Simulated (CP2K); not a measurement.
Two runs for the F K edge of fluorocyclopropane. Run A: CP2K XAS_TDP, all-electron GAPW, PBEh(45%), aug-cc-pVDZ, TDA, no relativity. Run B differs in one setting.

First lines with a strength over 0.0015. A:

| atom | energy (eV) | states | strength, one atom |
| --- | --- | --- | --- |
| F1 (bonded to C) | 682.75 | 1 | 0.0330 |
|  | 683.96 | 1 | 0.0024 |
|  | 684.54 | 1 | 0.0015 |
|  | 684.65 | 1 | 0.0022 |
|  | 685.85 | 1 | 0.0025 |

B:

| atom | energy (eV) | states | strength, one atom |
| --- | --- | --- | --- |
| F1 (bonded to C) | 661.48 | 1 | 0.0056 |
|  | 662.71 | 1 | 0.0016 |
|  | 663.46 | 1 | 0.0016 |
|  | 663.85 | 1 | 0.0063 |
|  | 664.63 | 1 | 0.0016 |

Q: Which was it: scalar relativity switched on, GW2X switched on, the functional, the basis?

The functional (functional from PBEh(45%) to PBE; the lines alone don't name the new value). A functional moves all lines by electronvolts and changes their spacings and strengths. Against PBEh(45%) in aug-cc-pVDZ, the leading line moves by -21.27 eV, to 661.48 eV; the strength of F1's goes from 0.0330 to 0.0056, so the two may not be the same state.

Wall times of the underlying runs (CP2K, core-level spectrum, C3H5F, 9 atoms, basis aug-cc-pVDZ), all on 2 threads of Arm Neoverse V1, shared host:

| level | wall time |
| --- | --- |
| PBEh(45%), all-electron | 12 s |
| PBE, all-electron | 21 s |

[Hosts, paths, dates, database ids (printed as entryN), source tags and the programs' standing remarks are cut or masked in the printed files.]
